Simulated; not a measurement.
# Amorphous Hg20Zn15S35 (70 atoms) in motion, part 3 of 3

Aim: follow amorphous Hg20Zn15S35 (70 atoms) for a short time with forces from DFT, then look at structure and electrons in the last frame.

Kohn-Sham DFT, PBE, PAW (set soft_2, large core), plane waves.

The cell: 20 Hg, 15 Zn and 35 S. The quench rate of 500 K/ps is many orders above laboratory rates. The starting topology of bonds comes from the classical model. Sampling is at Γ alone, for a cell whose shortest periodic width is 12 Å. The levels lack spin–orbit coupling.

So far. Step 3 (Dynamics started at 600 K): Over the second half of 240 fs the temperature averages 755 K with swings of 54 K r.m.s. From first frame to last S has the largest mean square displacement, 0.67 Å² at the end; the farthest move is 1.82 Å. The mean temperature of 755 K lies well off the 600 K of the input, so the thermostat hasn't yet brought the run to equilibrium.

### Step 5. Single point at the last frame

The last frame is solved again with fuller output, to read the electronic structure of a thermally displaced geometry.

File input.yaml:

```yaml
crystal:
  lattice:
    - [11.8242, 0.0, 0.0]
    - [0.0, 11.8242, 0.0]
    - [0.0, 0.0, 11.8242]
  atoms:
    - { symbol: Hg, position: [0.75565, 0.32635, 0.18452] }
    - { symbol: Hg, position: [0.17714, 0.67224, 0.22131] }
    - { symbol: Hg, position: [0.97947, 0.10042, 0.71492] }
    - { symbol: Hg, position: [0.05034, 0.01729, 0.41374] }
    [... 60 atom lines left out ...]
    - { symbol: S, position: [0.57151, 0.83147, 0.12589] }
    - { symbol: S, position: [0.8469, 0.26759, 0.36697] }
    - { symbol: S, position: [0.1291, 0.20662, 0.94457] }
    - { symbol: S, position: [0.77723, 0.16756, 0.73058] }
    - { symbol: S, position: [0.65697, 0.8033, 0.82479] }
    - { symbol: S, position: [0.53349, 0.04908, 0.62214] }
kpoints:
  mp_grid: { grid: [1, 1, 1] }
hamiltonian:
  xc: pbe
  pseudopotentials: { kind: paw, core: large }
scf:
  occupations: { method: gaussian, width: 0.025 }
output:
  forces: true
  stress: true
  populations: true
  dos:
    method: { smearing: { sigma: 0.1 } }
    de: 0.1
    projected: { site_lists: { Hg: [Hg], S: [S], Zn: [Zn] } }
  eigenvalues: true
  write_density: true
  write_potential: true
  volumetric_format: npy
```

The run is started by

```console
$ dft run input.yaml --threads 4 --pin off --max-ram 8192MiB --backend cpu --events-out ev --progress --plain --runs-dir out
```

Numbers of over 12 decimals in the logs are rounded to 6 here.

The program printed:

```text
[...]
Crystal: 70 atoms, lattice volume = 1653.162 Å³
Basis set: ecut = 420 eV, 32423 PW (Γ), exchange–correlation on 160×160×160 points (8 copies of the dense FFT grid, shifted against one another)
Bands: 385, of which v1, the nominal top of the filled ones, is band 315 counted from 1 (314 counted from 0)
Symmetry: 1 space group operations
[...]
k-points: 1
[...]
SCF iter   1: F=—  HF=-301551.342197 eV  |F-HF|=—  |Δ(HF+E_count)|=         —  Δρ=3.71e-2  dr2=4.08e1  ethr=3.10e-3  ⟨swp⟩=6.0  Hψ=1609  notcnv=0  defer=18
[...]
SCF iter  15: F=-301540.815913 eV  HF=-301540.815913 eV  |F-HF|=3.09e-8  |Δ(HF+E_count)|=   6.42e-8  Δρ=1.43e-6  dr2=4.62e-8  ethr=1.59e-11  ⟨swp⟩=7.0  Hψ=2245  notcnv=0
SCF 1 converged in 15 iterations: F = -301540.815913 eV  dr2 = 4.62e-8
[...]
SCF converged after 15 iterations
Free energy (F): -301540.815913 eV
[...]
Internal energy: -301540.815913 eV  (E = F + TS)
E sigma→0 (E₀):  -301540.815913 eV
Fermi energy:    6.300837 eV
[...]
--- Forces (eV/Å), atoms counted from 1 ---
  atom   1  Hg     0.41365887     0.39100099     0.48102118
  atom   2  Hg    -0.53664649     0.63357712    -0.02604088
  atom   3  Hg     0.73730722    -0.50214556     0.55177443
  atom   4  Hg     0.91257263    -0.09871251    -0.95370792
  atom   5  Hg     0.21280812    -0.07990864    -0.47529561
  atom   6  Hg     0.32007411     0.83921200     0.43822123
  atom   7  Hg    -1.35456544    -0.16747401    -0.51699931
  atom   8  Hg    -0.48310737    -0.39871338     0.34223065
  atom   9  Hg    -0.37899535     0.45631964     0.17826940
  atom  10  Hg     0.13516511    -0.43067383    -0.01096697
  atom  11  Hg     0.91826551    -1.12393091     0.21366179
  atom  12  Hg    -0.31284844     0.19177373     0.05189275
  atom  13  Hg     0.05327071     0.10784129     0.14506453
  atom  14  Hg     1.06302926    -1.40380438     0.10038289
[...]
atom  69  S     -0.46387084    -0.75665383    -1.29973751
  atom  70  S      0.70729938     1.41564700    -0.21101028
  max |Σ_I F_I| component: 2.85e-5 eV/Å
--- Stress (GPa, compression-positive) ---
        3.376801       0.278278       0.111047
        0.278278       0.562627       0.125167
        0.111047       0.125167       0.059989
  P = ⅓ Tr σ = 1.3331 GPa (13.331 kbar)
--- Band table (eV) ---
[...]
--- Löwdin populations: 70 sites ---
  site symbol       q [e]
     0     Hg     11.0160
     1     Hg     11.0770
     2     Hg     10.8774
[...]
69      S      6.9079
  spilling = 0.011033 (of n_electrons = 630.000000)
```

The job ended after 27 s (4 threads of Intel Xeon Platinum 8259CL at 2.50GHz (Skylake/Cascade Lake), shared host; peak memory 2.2 GiB; 1.7 min of CPU time).

Numbers from this run:

```
free energy                                      : -301540.8159 eV
free energy per atom                             : -4307.7259 eV/atom
SCF cycles                                       : 15
pressure                                         : 1.333 GPa
r.m.s. force component                           : 0.6065 eV/Å
longest force                                    : 2.102 eV/Å
Fermi energy                                     : 6.301 eV
gap (highest filled to lowest empty level) : 0.2003 eV
spilling of the projection                       : 0.01103
```

Neighbours are counted within 2.37 Å (S-S), 3.12 Å (S-Hg), 3.02 Å (S-Zn), the cutoffs taken from the dynamics.

Length of the force by element and coordination:

```
element  coordination  atoms  mean length of the force (eV/Å)  spread  least   most
     Hg           all     20                            0.832   0.447  0.123   1.76
     Hg             1      1                            0.188       0  0.188  0.188
     Hg             2      3                            0.924    0.38  0.619   1.46
     Hg             3      7                            0.826   0.305  0.499   1.46
     Hg             4      8                            0.903   0.548  0.123   1.76
     Hg             5      1                            0.675       0  0.675  0.675
      S           all     35                             1.01   0.425  0.368   2.10
      S             2      3                             1.07   0.271  0.858   1.45
      S             3     10                             1.08   0.377  0.612   1.82
      S             4     21                            0.993   0.457  0.368   2.10
      S             5      1                            0.528       0  0.528  0.528
     Zn           all     15                            0.969   0.468  0.190   1.85
     Zn             3      4                            0.987   0.403  0.569   1.52
     Zn             4     11                            0.963   0.490  0.190   1.85
```

Löwdin charges by element and coordination (they lack the spilled electrons, 0.099 e an atom on average):

```
element  coordination  atoms  mean charge (e)  spread   least    most
     Hg           all     20            0.947   0.137   0.643    1.12
     Hg             1      1            0.722       0   0.722   0.722
     Hg             2      3            0.766   0.123   0.643   0.935
     Hg             3      7            0.932  0.0987   0.780    1.05
     Hg             4      8             1.04  0.0572   0.951    1.12
     Hg             5      1             1.06       0    1.06    1.06
      S           all     35           -0.866   0.157   -1.05  -0.396
      S             2      3           -0.950  0.0423   -1.01  -0.915
      S             3     10           -0.798   0.215   -1.05  -0.473
      S             4     21           -0.881   0.123   -1.00  -0.396
      S             5      1           -0.960       0  -0.960  -0.960
     Zn           all     15             1.22  0.0419    1.11    1.28
     Zn             3      4             1.17   0.033    1.11    1.20
     Zn             4     11             1.24   0.022    1.20    1.28
```

States in the cell by windows of 1 eV, zero at the Fermi level; the larger projections on atomic orbitals stand beside the total:

```
from (eV)  to (eV)  total   S p   Hg d   Zn d  Hg s
      -10       -9    0.0   0.0    0.0    0.0   0.0
       -9       -8    2.0   0.1    1.6    0.0   0.1
       -8       -7   65.1   7.8   36.4   18.7   1.2
       -7       -6  271.2  11.8  134.3  120.1   1.6
       -6       -5   25.3   5.6   11.2    3.4   3.0
       -5       -4   37.7  18.4    4.7    2.1   6.7
       -4       -3   32.7  22.3    2.2    1.1   3.2
       -3       -2   40.2  32.9    2.1    1.1   1.3
       -2       -1   52.0  44.0    2.5    1.2   1.3
       -1        0   33.7  28.7    1.3    0.6   1.2
        0        1    7.2   3.5    0.2    0.0   2.3
        1        2   20.9   8.8    0.3    0.1   6.9
        2        3   25.1   8.4    0.2    0.1   4.8
        3        4   25.8   5.2    0.1    0.1   1.3
        4        5   34.3   3.2    0.1    0.0   0.7
```

Between -15 and -10 eV lie 70 more states.

The levels nearest the highest filled one (over half full), pooled over k-points and spins:

```
level less the highest filled one (eV)  occupation
                                -0.390           2
                                -0.377           2
                                -0.309           2
                                -0.194           2
                               -0.0828           2
                                     0           2
                                 0.200           0
                                 0.545           0
                                 0.879           0
                                  1.09           0
                                  1.21           0
                                  1.27           0
```

Electrostatic potential energy in the ac plane at fractional y = 0.323, with atoms of Hg and Zn and S within 0.2 Å of it. With pseudopotentials it is smooth inside the atoms' cores, unlike the true potential.

Ten even steps from '0' (-42 eV) to '9' (11 eV), each cell a mean:
```
999999999999998755789999998632379
999999999999999999999999987777899
999999999999999999988898632258999
866799999999999999988898510148999
632489999999999999998999743368999
633589999988999987789999987899999
877888888866798620037999999999999
999874347876788400005899999999999
999852014888998610026999999999999
999863235899999865578999999999999
999987678999999998888999999999999
998999999999999998533699999999999
999999999999999986232389999999999
999999999999876676322489999878999
999999999999631147767899997546899
999999999998620037999999997446899
999999999999853468999999998888999
999999999999988889999997556899999
999999988999999999999972000589999
999998534689999999999960000389999
999985000168999877899973102689999
999984000058997311378998767888899
999997311489985000048999999732379
999999878899997200158999998522258
```
Columns run along a (11.8 Å; values clipped at the 3rd and 97th percentile), rows up along c (11.8 Å). Atoms in or near the plane, at fractional coordinates: Hg at (0.76, 0.18), Hg at (0.23, 0.11), Hg at (0.51, 0.05), Hg at (0.53, 0.67), Zn at (0.44, 0.36), Zn at (0.19, 0.63), Zn at (0.80, 0.85), S at (0.59, 0.46).

Valence density in the ac plane at fractional y = 0.323, with atoms of Hg and Zn and S within 0.2 Å of it. It is the smooth field of the valence electrons, not physical close to the nuclei.

Values in e/Å³, 13 rows by 16 columns, each cell a mean:
```
 0  0  0  0  0  0  0  0  1  0  0  0  0  1  1  0
 0  0  0  0  0  0  0  0  0  0  0  0  9  6  0  0
 1  1  0  0  0  0  0  0  0  0  0  0  4  2  0  0
 0  1  0  0  0  1  0  1  2  1  0  0  0  0  0  0
 0  0  4  9  1  0  0  1  3  2  0  0  0  0  0  0
 0  0  1  2  0  0  0  0  0  0  0  0  0  0  0  0
 0  0  0  0  0  0  0  0  1  1  1  0  0  0  0  0
 0  0  0  0  0  0  1  2  1  1  1  0  0  1  0  0
 0  0  0  0  0  0  5 12  0  0  0  0  0  1  1  0
 0  0  0  0  0  0  0  0  0  0  0  1  1  0  0  0
 0  0  0  1  1  0  0  0  0  0  0  3  4  1  0  0
 0  0  1  4  3  0  0  1  2  1  0  1  1  1  0  0
 0  0  0  1  1  0  0  2  3  1  0  0  0  1  1  1
```
Columns run along a (11.8 Å), rows up along c (11.8 Å). Atoms in or near the plane, at fractional coordinates: Hg at (0.76, 0.18), Hg at (0.23, 0.11), Hg at (0.51, 0.05), Hg at (0.53, 0.67), Zn at (0.44, 0.36), Zn at (0.19, 0.63), Zn at (0.80, 0.85), S at (0.59, 0.46).

Mean Löwdin charges: Hg +0.95, S -0.87, Zn +1.22 e (they miss 1.1 % of the electrons, so they add up to more than the cell's charge). Within 0.4 eV of the Fermi level the largest share is S p (81 % of the projected weight).

A closer look about S48, which has 5 bonded neighbours where the commonest count for S is 4: 12 atoms, nearest first, numbered in the order of the input, with positions taken from that point.

```
atom      x      y      z  distance (Å)  bonds  Löwdin charge (e)     Fx     Fy  Fz (eV/Å)
 S48   0.00   0.00   0.00          0.00      5              -0.96  -0.03  -0.51       0.14
Zn22  -1.75  -0.47  -1.49          2.35      4               1.24  -0.11   0.13       0.07
 Hg6   1.99  -1.39  -0.74          2.54      3               0.99   0.32   0.84       0.44
Hg14   0.23   2.18   1.83          2.85      4               1.06   1.06  -1.40       0.10
 Hg2  -0.68  -2.15   1.75          2.86      3               0.92  -0.54   0.63      -0.03
 Hg7   1.03   1.80  -2.12          2.97      2               0.64  -1.35  -0.17      -0.52
 S64  -1.24   1.10  -3.14          3.55      4              -0.90   0.44   0.14      -0.52
 S44  -2.21  -0.47   3.18          3.90      3              -0.88   0.16  -0.61      -0.46
 S49   1.00   0.61   3.73          3.91      4              -0.86   0.94   0.10      -0.12
 S40  -1.93  -2.78  -2.02          3.94      4              -0.93  -0.09  -0.33      -0.90
 S42  -3.79   1.26  -0.45          4.02      4              -0.87  -0.12  -0.50      -0.11
 S65   3.98  -0.27   0.62          4.04      4              -1.00  -0.41  -0.14      -0.34
```

The column of bonds counts only the pairs S-S within 2.37 Å, S-Hg within 3.12 Å, S-Zn within 3.02 Å; other neighbours, such as metal atoms beside each other in a compound, aren't counted, and periodic images can show an atom twice.

### Step 6. What came out

```yaml
mean_temperature_second_half: 755.3 K
temperature_swing_second_half: 53.73 K
free_energy_per_atom: -4307.7259 eV/atom
pressure: 1.333 GPa
r_m_s_force_component: 0.6065 eV/Å
spacing_of_highest_filled_and_lowest_empty_level: 0.2003 eV
wall_time_of_the_3_dft_runs: 21 min
```

What this shows: Over the second half of 240 fs the temperature averages 755 K with swings of 54 K r.m.s. The mean temperature of 755 K lies well off the 600 K of the input, so the thermostat hasn't yet brought the run to equilibrium. The count of bonds goes from 136 in the first frame to 123 in the last, by one set of cutoffs: 22 pairs passed out of them and 9 came within. The run spans 0.24 ps, too short for its means to be equilibrium values. With the cutoffs above, 40 % of Hg atoms have 4, 60 % of S atoms have 4 and 73 % of Zn atoms have 4 bonded neighbours. Between filled and empty levels lie 0.200 eV (at Γ alone); a semilocal functional tends to put such gaps too low. In a disordered cell it changes from sample to sample, and tail or defect levels can set it.

Caveats: The network of bonds at the start is that of the classical potential that made the cell; in DFT 22 of its 136 bonded pairs passed out of the cutoffs and 9 came within them. The stress is far from hydrostatic: its diagonal is 3.4, 0.6, 0.1 GPa, compression counted positive. The pressure of a single frame lacks the kinetic term, about 0.44 GPa here.

[Logs are printed without paths, hosts, clocks, repeated set-up lines and the standing remarks that a program may print on its own settings, such as how far it seeks lower states.]

[Hosts, paths, dates, database ids (printed as entryN), source tags and the programs' standing remarks are cut or masked in the printed files.]
